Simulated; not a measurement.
# CO on Ca(110): change of the work function

How does CO on the shortbridge site change the work function of Ca(110) as the layer fills?

Calculated with an electronic-structure code; plane-wave DFT, PBE, built-in PAW, in the first sound run; inputs show where later runs differ.

## (1) Starting point

The cell holds 5 atoms: 5 Ca. Its edges and angles: a = 5.580 Å, b = 3.946 Å, c = 25.891 Å, α = 90.0°, β = 90.0°, γ = 90.0°. Vacuum lies along c.

## (2) The clean slab

The bare slab comes first, as the zero from which every change is counted. The two lowest layers are held at bulk places and the upper ones relax. The dipole correction removes the false field that a one-sided slab makes across the periodic vacuum, so each face gets a flat vacuum level of its own.

File input.yaml:

```yaml
crystal:
  lattice:
    - [5.58, 0.0, 0.0]
    - [0.0, 3.945655839, 0.0]
    - [0.0, 0.0, 25.891311678]
  atoms:
    - { symbol: Ca, position: [0.0, 0.0, 0.3476069545] }
    - { symbol: Ca, position: [0.5, 0.5, 0.4238034772] }
    - { symbol: Ca, position: [0.0, 0.0, 0.5] }
    - { symbol: Ca, position: [0.5, 0.5, 0.5761965228] }
    - { symbol: Ca, position: [0.0, 0.0, 0.6523930455] }
kpoints:
  mp_grid: { grid: [6, 8, 1] }
hamiltonian:
  xc: pbe
scf:
  occupations: { method: fermi_dirac, width: 0.1 }
  convergence: { dr2_threshold: 1.0e-08 }
efield:
  axis: 3
  dipole_correction: true
  ramp_position: 0.97
  ramp_width: 0.06
relax:
  f_tol: 0.02
  max_steps: 60
  constraints: [{ sites: [0, 1] }]
output:
  write_potential: true
  write_density: true
  volumetric_format: npy
```

Command:

```bash
$ dft run input.yaml --threads 4 --pin off --max-ram 12288MiB --backend cpu --events-out ev --progress --plain --runs-dir out
```

Numbers of over 12 decimals in the logs are rounded to 6 here.

The log of the run:

```text
Engine: dft, aarch64-unknown-linux-gnu
Pseudopotentials: kind: paw
Pseudopotential: Ca, paw, valence charge 10, recommended cutoff 420 eV (normal), Ca.paw
Functional definition: PBE
  parameter kappa = 0.804
  parameter beta = 0.066725
  exchange = pbe_x(kappa = kappa, mu = beta*pi^2/3)
  correlation = pbe_c(beta = beta)
Crystal: 5 atoms, lattice volume = 570.043 Å³
Basis set: ecut = 420 eV, 11193 PW (Γ), exchange–correlation on 80×54×360 points (8 copies of the dense FFT grid, shifted against one another)
Bands: 30, of which v1, the nominal top of the filled ones, is band 25 counted from 1 (24 counted from 0)
Symmetry: 4 space group operations
k-points: 20 of 48
Non-local potential: Ca, projectors of the file, l = 0: 3, l = 1: 2, l = 2: 2
PAW form: soft (Blöchl's): semilocal exchange-correlation on the pseudo side does not see the compensation charge
PAW one-centre angular grid: Ca, 110 points (default); XC on 64 Gauss nodes
Initial density: superposition of atomic densities (neutral atoms: chi_scale 0, normalization atom), corrected by the library's trained network
Initial wavefunctions: pseudopotential atomic-orbital guess
Functional: x = pbe(κ = 0.804, μ = 0.219515), c = pbe(β = 0.066725)
SCF iter   1: F=—  HF=-9082.945753 eV  |F-HF|=—  |Δ(HF+E_count)|=         —  Δρ=1.44e-3  dr2=3.35e-1  ethr=1.77e-3  p=-0.000 e·Å  D=-3.35e-15 V/Å  ΔV_dip=0.00 eV  dr2_dipole=1.39e-9  V_vac-E_F(+/−)=2.55/2.55 eV  ⟨swp⟩=14.2  Hψ=8398  notcnv=0
efield: sawtooth ramp at fractional position 0.9700 (set: `efield.ramp_position`, or a place that a band, a saddle search or an elastic batch's reference lends), width 0.0600; the density the first Hamiltonian is built on has a dipole p = -0.000 e·Å; the dipole correction subtracts the counter field D = -3.35e-15 V/Å, which shifts the + side's vacuum level by +0.00 eV against the − side's; the planar-averaged density in the ramp window peaks in size at 8.7e-6 e/Å³
automatic band count: the SCF goes on with 35 bands, as 30 were too few: the levels above may hold too much charge
preconditioner: auto → LDOS  [metal: Δε(μ)=0.015 eV  Ē_g=2.183 eV  σ=0.100 eV  W_gap=0.04  n_scr=50 (ndim 8)  ℏωp=4.9 eV  f_vac=0.526  D(μ)=7.09/eV (n_scr^D=30)  β→1.0]
SCF iter   2: F=—  HF=-9082.928914 eV  |F-HF|=—  |Δ(HF+E_count)|=   1.68e-2  Δρ=6.44e-4  dr2=4.91e-3  ethr=6.71e-4  p=-0.000 e·Å  D=-4.21e-7 V/Å  ΔV_dip=0.00 eV  dr2_dipole=2.28e-10  V_vac-E_F(+/−)=2.77/2.77 eV  ⟨swp⟩=2.6  Hψ=931  notcnv=0
SCF iter   3: F=—  HF=-9082.929913 eV  |F-HF|=—  |Δ(HF+E_count)|=   9.99e-4  Δρ=4.50e-4  dr2=3.73e-3  ethr=9.82e-6  p=-0.000 e·Å  D=-6.53e-7 V/Å  ΔV_dip=0.00 eV  dr2_dipole=3.50e-10  V_vac-E_F(+/−)=2.78/2.78 eV  ⟨swp⟩=2.1  Hψ=1139  notcnv=0
SCF iter   4: F=—  HF=-9082.929520 eV  |F-HF|=—  |Δ(HF+E_count)|=   3.94e-4  Δρ=8.23e-5  dr2=7.04e-4  ethr=7.47e-6  p=-0.000 e·Å  D=-3.68e-8 V/Å  ΔV_dip=0.00 eV  dr2_dipole=1.68e-12  V_vac-E_F(+/−)=2.80/2.80 eV  ⟨swp⟩=2.0  Hψ=885  notcnv=0
SCF iter   5: F=—  HF=-9082.929533 eV  |F-HF|=—  |Δ(HF+E_count)|=   1.33e-5  Δρ=2.80e-5  dr2=2.55e-5  ethr=1.41e-6  p=-0.000 e·Å  D=-1.19e-8 V/Å  ΔV_dip=0.00 eV  dr2_dipole=7.40e-13  V_vac-E_F(+/−)=2.82/2.82 eV  ⟨swp⟩=1.9  Hψ=737  notcnv=0
SCF iter   6: F=—  HF=-9082.929545 eV  |F-HF|=—  |Δ(HF+E_count)|=   1.21e-5  Δρ=9.64e-6  dr2=1.16e-6  ethr=5.09e-8  p=0.000 e·Å  D=2.70e-8 V/Å  ΔV_dip=-0.00 eV  dr2_dipole=8.15e-12  V_vac-E_F(+/−)=2.82/2.82 eV  ⟨swp⟩=2.3  Hψ=907  notcnv=0
SCF iter   7: F=—  HF=-9082.929577 eV  |F-HF|=—  |Δ(HF+E_count)|=   3.21e-5  Δρ=5.03e-6  dr2=1.56e-7  ethr=2.32e-9  p=-0.000 e·Å  D=-2.57e-8 V/Å  ΔV_dip=0.00 eV  dr2_dipole=8.50e-13  V_vac-E_F(+/−)=2.82/2.82 eV  ⟨swp⟩=2.5  Hψ=1096  notcnv=0
SCF iter   8: F=—  HF=-9082.929577 eV  |F-HF|=—  |Δ(HF+E_count)|=   6.73e-9  Δρ=1.12e-6  dr2=1.78e-8  ethr=3.12e-10  p=-0.000 e·Å  D=-2.70e-9 V/Å  ΔV_dip=0.00 eV  dr2_dipole=4.01e-15  V_vac-E_F(+/−)=2.82/2.82 eV  ⟨swp⟩=2.1  Hψ=1176  notcnv=0
SCF iter   9: F=-9082.929577 eV  HF=-9082.929577 eV  |F-HF|=2.11e-10  |Δ(HF+E_count)|=   5.59e-9  Δρ=3.75e-7  dr2=1.76e-9  ethr=2.00e-11  p=-0.000 e·Å  D=-2.14e-9 V/Å  ΔV_dip=0.00 eV  dr2_dipole=6.39e-15  V_vac-E_F(+/−)=2.82/2.82 eV  ⟨swp⟩=10.3  Hψ=4435  notcnv=0
SCF 1 converged in 9 iterations: F = -9082.929577 eV  dr2 = 1.76e-9
  greatest PAW one-centre occupation: 0.996 electrons in one spin orbital (limit 2), on the Ca atom at site 4 (counted from 0), in its partial waves of l = 0
relax step   1: F+E_penalty+E_count = -9082.92957732 eV  Δ(F+E_penalty+E_count) = +0.000e0 eV  max|allowed force component| = 1.173e-1 eV/Å  Δτ_max = 0.0000 Å  (9 SCF iters, accepted)
Bands: 35, of which v1, the nominal top of the filled ones, is band 25 counted from 1 (24 counted from 0)
Initial density: handed on by an earlier stage of this run
Initial wavefunctions: those handed on with the density
iter 1 solved again at ethr=3.81e-4 eV; its pass at ethr=3.10e-3 eV (dr2=1.91e-1 eV) is discarded
SCF iter   1: F=—  HF=-9082.941491 eV  |F-HF|=—  |Δ(HF+E_count)|=         —  Δρ=8.65e-4  dr2=5.77e-2  ethr=3.81e-4  p=0.000 e·Å  D=6.10e-10 V/Å  ΔV_dip=-0.00 eV  dr2_dipole=1.03e-2  V_vac-E_F(+/−)=2.84/2.84 eV  ⟨swp⟩=1.0  Hψ=2761  notcnv=0
efield: sawtooth ramp at fractional position 0.9700 (set: `efield.ramp_position`, or a place that a band, a saddle search or an elastic batch's reference lends), width 0.0600; the density the first Hamiltonian is built on has a dipole p = 0.000 e·Å; the dipole correction subtracts the counter field D = 6.10e-10 V/Å, which shifts the + side's vacuum level by -0.00 eV against the − side's; the planar-averaged density in the ramp window peaks in size at 4.4e-7 e/Å³
eigensolver tolerance schedule: the retry pair's looser diagonalisation over-reported the residual by 2.31 of it (diagonalisation noise at 0.48 of the residual, at the tolerance the schedule requests for it); recorded, not acted on — ethr = c·dr2/N_el stays at c = 1.0e-1
preconditioner: auto → LDOS  [metal: Δε(μ)=0.023 eV  Ē_g=2.211 eV  σ=0.100 eV  W_gap=0.06  n_scr=50 (ndim 8)  ℏωp=4.9 eV  f_vac=0.527  D(μ)=7.11/eV (n_scr^D=30)  β→1.0]
SCF iter   2: F=—  HF=-9082.938960 eV  |F-HF|=—  |Δ(HF+E_count)|=   2.53e-3  Δρ=3.56e-4  dr2=2.57e-3  ethr=1.15e-4  p=0.004 e·Å  D=1.42e-3 V/Å  ΔV_dip=-0.04 eV  dr2_dipole=4.25e-4  V_vac-E_F(+/−)=2.79/2.82 eV  ⟨swp⟩=1.4  Hψ=719  notcnv=0
SCF iter   3: F=—  HF=-9082.938795 eV  |F-HF|=—  |Δ(HF+E_count)|=   1.66e-4  Δρ=1.77e-4  dr2=5.03e-4  ethr=5.13e-6  p=0.002 e·Å  D=5.07e-4 V/Å  ΔV_dip=-0.01 eV  dr2_dipole=1.27e-5  V_vac-E_F(+/−)=2.81/2.82 eV  ⟨swp⟩=2.0  Hψ=1081  notcnv=0
SCF iter   4: F=—  HF=-9082.938773 eV  |F-HF|=—  |Δ(HF+E_count)|=   2.19e-5  Δρ=5.85e-5  dr2=4.92e-5  ethr=1.01e-6  p=0.001 e·Å  D=2.69e-4 V/Å  ΔV_dip=-0.01 eV  dr2_dipole=1.29e-11  V_vac-E_F(+/−)=2.82/2.82 eV  ⟨swp⟩=2.0  Hψ=1076  notcnv=0
SCF iter   5: F=—  HF=-9082.938771 eV  |F-HF|=—  |Δ(HF+E_count)|=   1.42e-6  Δρ=1.44e-5  dr2=2.68e-6  ethr=9.83e-8  p=0.000 e·Å  D=1.29e-5 V/Å  ΔV_dip=-0.00 eV  dr2_dipole=1.17e-7  V_vac-E_F(+/−)=2.82/2.82 eV  ⟨swp⟩=2.1  Hψ=1180  notcnv=0
SCF iter   6: F=—  HF=-9082.938811 eV  |F-HF|=—  |Δ(HF+E_count)|=   3.92e-5  Δρ=4.02e-6  dr2=2.70e-7  ethr=5.36e-9  p=-0.000 e·Å  D=-5.62e-5 V/Å  ΔV_dip=0.00 eV  dr2_dipole=2.25e-8  V_vac-E_F(+/−)=2.83/2.82 eV  ⟨swp⟩=2.2  Hψ=1246  notcnv=0
SCF iter   7: F=—  HF=-9082.938811 eV  |F-HF|=—  |Δ(HF+E_count)|=   1.38e-7  Δρ=2.65e-6  dr2=4.66e-8  ethr=5.39e-10  p=-0.000 e·Å  D=-7.43e-5 V/Å  ΔV_dip=0.00 eV  dr2_dipole=9.88e-10  V_vac-E_F(+/−)=2.83/2.82 eV  ⟨swp⟩=2.0  Hψ=1158  notcnv=0
SCF iter   8: F=-9082.938811 eV  HF=-9082.938811 eV  |F-HF|=4.23e-9  |Δ(HF+E_count)|=   1.09e-8  Δρ=5.84e-7  dr2=3.00e-9  ethr=2.00e-11  p=-0.000 e·Å  D=-7.72e-5 V/Å  ΔV_dip=0.00 eV  dr2_dipole=5.85e-11  V_vac-E_F(+/−)=2.83/2.82 eV  ⟨swp⟩=10.3  Hψ=4476  notcnv=0
SCF 2 converged in 8 iterations: F = -9082.938811 eV  dr2 = 3.00e-9
relax step   2: F+E_penalty+E_count = -9082.93881064 eV  Δ(F+E_penalty+E_count) = -9.233e-3 eV  max|allowed force component| = 7.194e-2 eV/Å  Δτ_max = 0.0935 Å  (8 SCF iters, accepted)
SCF iter   1: F=—  HF=-9082.942941 eV  |F-HF|=—  |Δ(HF+E_count)|=         —  Δρ=1.10e-3  dr2=1.17e-1  ethr=1.82e-3  p=-0.000 e·Å  D=-7.72e-5 V/Å  ΔV_dip=0.00 eV  dr2_dipole=3.16e-2  V_vac-E_F(+/−)=2.84/2.84 eV  ⟨swp⟩=5.8  Hψ=2176  notcnv=0
efield: sawtooth ramp at fractional position 0.9700 (set: `efield.ramp_position`, or a place that a band, a saddle search or an elastic batch's reference lends), width 0.0600; the density the first Hamiltonian is built on has a dipole p = -0.000 e·Å; the dipole correction subtracts the counter field D = -7.72e-5 V/Å, which shifts the + side's vacuum level by +0.00 eV against the − side's; the planar-averaged density in the ramp window peaks in size at 4.0e-7 e/Å³
preconditioner: auto → LDOS  [metal: Δε(μ)=0.006 eV  Ē_g=2.233 eV  σ=0.100 eV  W_gap=0.01  n_scr=50 (ndim 8)  ℏωp=4.9 eV  f_vac=0.532  D(μ)=7.09/eV (n_scr^D=30)  β→1.0]
SCF iter   2: F=—  HF=-9082.943705 eV  |F-HF|=—  |Δ(HF+E_count)|=   7.64e-4  Δρ=5.52e-4  dr2=2.88e-2  ethr=2.34e-4  p=0.003 e·Å  D=8.38e-4 V/Å  ΔV_dip=-0.02 eV  dr2_dipole=1.12e-2  V_vac-E_F(+/−)=2.81/2.83 eV  ⟨swp⟩=1.4  Hψ=874  notcnv=0
SCF iter   3: F=—  HF=-9082.942840 eV  |F-HF|=—  |Δ(HF+E_count)|=   8.65e-4  Δρ=1.97e-4  dr2=2.04e-3  ethr=5.76e-5  p=0.000 e·Å  D=9.93e-5 V/Å  ΔV_dip=-0.00 eV  dr2_dipole=4.09e-4  V_vac-E_F(+/−)=2.83/2.83 eV  ⟨swp⟩=1.0  Hψ=700  notcnv=0
SCF iter   4: F=—  HF=-9082.942908 eV  |F-HF|=—  |Δ(HF+E_count)|=   6.82e-5  Δρ=1.67e-4  dr2=2.12e-4  ethr=4.08e-6  p=-0.000 e·Å  D=-7.83e-5 V/Å  ΔV_dip=0.00 eV  dr2_dipole=1.20e-7  V_vac-E_F(+/−)=2.82/2.82 eV  ⟨swp⟩=2.5  Hψ=1071  notcnv=0
SCF iter   5: F=—  HF=-9082.942847 eV  |F-HF|=—  |Δ(HF+E_count)|=   6.07e-5  Δρ=3.30e-5  dr2=6.01e-5  ethr=4.24e-7  p=-0.001 e·Å  D=-1.91e-4 V/Å  ΔV_dip=0.00 eV  dr2_dipole=1.80e-5  V_vac-E_F(+/−)=2.83/2.82 eV  ⟨swp⟩=2.0  Hψ=1035  notcnv=0
SCF iter   6: F=—  HF=-9082.942848 eV  |F-HF|=—  |Δ(HF+E_count)|=   3.11e-7  Δρ=1.30e-5  dr2=6.11e-6  ethr=1.20e-7  p=-0.001 e·Å  D=-2.51e-4 V/Å  ΔV_dip=0.01 eV  dr2_dipole=1.70e-6  V_vac-E_F(+/−)=2.83/2.82 eV  ⟨swp⟩=1.7  Hψ=715  notcnv=0
SCF iter   7: F=—  HF=-9082.942874 eV  |F-HF|=—  |Δ(HF+E_count)|=   2.68e-5  Δρ=3.32e-6  dr2=3.20e-7  ethr=1.22e-8  p=-0.001 e·Å  D=-2.73e-4 V/Å  ΔV_dip=0.01 eV  dr2_dipole=8.49e-8  V_vac-E_F(+/−)=2.83/2.82 eV  ⟨swp⟩=2.0  Hψ=853  notcnv=0
SCF iter   8: F=—  HF=-9082.942875 eV  |F-HF|=—  |Δ(HF+E_count)|=   8.50e-9  Δρ=1.78e-6  dr2=3.07e-8  ethr=6.39e-10  p=-0.001 e·Å  D=-2.79e-4 V/Å  ΔV_dip=0.01 eV  dr2_dipole=5.83e-9  V_vac-E_F(+/−)=2.83/2.82 eV  ⟨swp⟩=2.0  Hψ=1033  notcnv=0
SCF iter   9: F=-9082.942875 eV  HF=-9082.942875 eV  |F-HF|=1.11e-9  |Δ(HF+E_count)|=   2.19e-9  Δρ=4.11e-7  dr2=2.95e-9  ethr=2.00e-11  p=-0.001 e·Å  D=-2.78e-4 V/Å  ΔV_dip=0.01 eV  dr2_dipole=6.65e-10  V_vac-E_F(+/−)=2.83/2.82 eV  ⟨swp⟩=9.9  Hψ=4441  notcnv=0
SCF 3 converged in 9 iterations: F = -9082.942875 eV  dr2 = 2.95e-9
relax step   3: F+E_penalty+E_count = -9082.94287451 eV  Δ(F+E_penalty+E_count) = -4.064e-3 eV  max|allowed force component| = 7.870e-3 eV/Å  Δτ_max = 0.1251 Å  (9 SCF iters, accepted)
NSCF: frozen V_eff on 20 k-points
the band table was solved once a step of the walk had ended and its energy, with any forces and stress, was formed, with the checks that follow a solve (3835 applications of the Hamiltonian). They found nothing against the state; the energy, forces and stress were not computed again (output.eigenvalues in the input reference)
SCF converged after 9 iterations
Free energy (F): -9082.942875 eV
Harris-Foulkes:  -9082.942875 eV  (|F-HF|=1.11e-9)
Internal energy: -9082.713903 eV  (E = F + TS)
E sigma→0 (E₀):  -9082.828389 eV
Entropy (-TS):   -0.228971 eV (-45.794 meV/atom)
Fermi energy:    0.157371 eV
Dipole field:    D = -0.000258 V/Å  (p = -0.000812 e·Å, saw-weighted, corrected)
Work function:   Φ+ = 2.8308 eV   Φ− = 2.8241 eV
Levels:          The Fermi level and band energies are counted from a zero that moves with the ramp; work functions are not
--- Per-component energies (eV) ---
  E_band       = -1128.053395
  E_kinetic    = 1374.128374
  E_local      = -22117.673132  (includes V_loc(G=0)·N_el)
  E_nonlocal   = 318.292164
  E_hartree    = 10231.565209
  E_xc         = -677.057888
  E_vxc        = -843.691989  (∫ρ·V_xc dr)
  E_paw        = -4291.068654  (= ΣΔE_a)
  E_vpaw       = -322.234847  (= ΣTr[D̂ρ^β])
  E_aug_tail   = -0.000030  (compensation charges beyond the density's cutoff)
  E_efield     = 0.000000  (sawtooth field / dipole correction)
  E_vefield    = -0.001081  (∫n·V_field dr)
  E_ewald      = 6079.100054
  E_smearing   = -0.228971  (= −TS)
  E_closure    = -0.000000  (closes the sum)
  Σ components = -9082.942875   (vs F -9082.942875, Δ=0.00e0)
--- Forces (eV/Å), atoms counted from 1 ---
  atom   1  Ca     0.00000000     0.00000000     0.08068801
  atom   2  Ca     0.00000000     0.00000000    -0.08713774
  atom   3  Ca     0.00000000     0.00000000    -0.00400258
  atom   4  Ca     0.00000000     0.00000000     0.00257262
  atom   5  Ca     0.00000000     0.00000000     0.00786957
  max |Σ_I F_I| component: 1.01e-5 eV/Å
--- Band table (eV; the first three rows and the last of 20) ---
  k-point 0: bands = [... 21 lower, -2.7594, -1.5632, -0.3577, -0.0924, 0.4917, 0.4983, 0.8946, 0.9350, ... 6 higher]
  k-point 1: bands = [... 21 lower, -2.5940, -1.4105, -0.2359, 0.0251, 0.5605, 0.5662, 0.8564, 0.8912, ... 6 higher]
  k-point 2: bands = [... 21 lower, -2.1195, -0.9881, 0.0441, 0.2444, 0.6344, 0.6697, 0.7830, 0.8026, ... 6 higher]
  k-point 19: bands = [... 21 lower, -0.5275, -0.0663, -0.0013, 0.0744, 0.1058, 0.2670, 0.3973, 0.7676, ... 6 higher]
--- Relaxed structure (3 steps of the walk, 3 accepted, 0 SCFs on fresh bases) ---
  F+E_penalty+E_count = -9082.94287451 eV   max|allowed force component| = 7.870e-3 eV/Å
  atoms:
    - { symbol: Ca, position: [0.0, 0.0, 0.3476069545] }
    - { symbol: Ca, position: [0.5, 0.5, 0.423803] }
    - { symbol: Ca, position: [0.0, 0.0, 0.496849] }
    - { symbol: Ca, position: [0.5, 0.5, 0.571591] }
    - { symbol: Ca, position: [0.0, 0.0, 0.643953] }
```

Elapsed: 23 s, on 4 threads of Arm Neoverse V2, shared host; peak memory 0.94 GiB.

Step by step:

| step | energy less that of the first step (eV) | largest force component (eV/Å) |
| --- | --- | --- |
| 1 | 0.0000 | 0.1173 |
| 2 | -0.0092 | 0.0719 |
| 3 | -0.0133 | 0.0079 |

Forces are held to the 4 operations that the run works with; a distortion that breaks them can't arise in this run.

The atoms that moved most (Å):

| atom | dx | dy | dz | length |
| --- | --- | --- | --- | --- |
| Ca5 | 0.000 | 0.000 | -0.219 | 0.219 |
| Ca4 | 0.000 | 0.000 | -0.119 | 0.119 |
| Ca3 | 0.000 | 0.000 | -0.082 | 0.082 |

The relaxed structure:

```xyz
5
Lattice="5.5800 0.0000 0.0000 0.0000 3.9457 0.0000 0.0000 0.0000 25.8913" Properties=species:S:1:pos:R:3
Ca    0.0000    0.0000    9.0000
Ca    2.7900    1.9728   10.9728
Ca    0.0000    0.0000   12.8641
Ca    2.7900    1.9728   14.7993
Ca    0.0000    0.0000   16.6728
```

This step gave:

| Property | Result |
| --- | --- |
| energy at zero smearing | -9082.8284 eV |
| work function, upper face | 2.831 eV |
| dipole along the normal | -8.12e-4 e·Å |

Running mean over 1.973 Å of the planar mean; the ramp of the sawtooth is left out. Electron's electrostatic potential energy less the Fermi level against z:

z (Å), electron's electrostatic potential energy less the Fermi level (eV) and a bar from the least value:
```
      3.5       2.82 ##############################
      4.0       2.82 ##############################
      4.5       2.82 ##############################
      5.0       2.80 ##############################
      5.5       2.77 ##############################
      6.0       2.70 #############################
      6.5       2.53 #############################
      7.0       2.15 ###########################
      7.5       1.28 ######################
      8.0      -0.38 ##############
      8.5      -2.02 ######
      9.0      -2.78 ##
      9.5      -2.96 ##
     10.0      -2.93 ##
     10.5      -2.86 ##
     11.0      -2.86 ##
     11.5      -2.99 #
     12.0      -3.08 #
     12.5      -2.98 #
     13.0      -2.89 ##
     13.5      -2.90 ##
     14.0      -2.90 ##
     14.5      -2.87 ##
     15.0      -2.98 ##
     15.5      -3.23 
     16.0      -3.29 
     16.5      -3.03 #
     17.0      -2.42 ####
     17.5      -1.01 ###########
     18.0       0.80 ####################
     18.5       1.95 ##########################
     19.0       2.45 ############################
     19.5       2.67 #############################
     20.0       2.76 ##############################
     20.5       2.80 ##############################
     21.0       2.82 ##############################
     21.5       2.83 ##############################
     22.0       2.83 ##############################
     22.5       2.83 ##############################
```

The relaxation took 3 steps and lowered the energy by 0.013 eV; the largest force on the free atoms ends at 0.0079 eV/Å.

The work function of the upper face is 2.83 eV.

[end of part 1 of 6]

[Logs are printed without paths, hosts, clocks, repeated set-up lines and the standing remarks that a program may print on its own settings, such as how far it seeks lower states.]

[Hosts, paths, dates, database ids (printed as entryN), source tags and the programs' standing remarks are cut or masked in the printed files.]

[Maps of the electrostatic potential energy from the program leave out the sawtooth potential of an applied field or a dipole correction, so their vacuum need not be flat; planar profiles and work functions include it.]
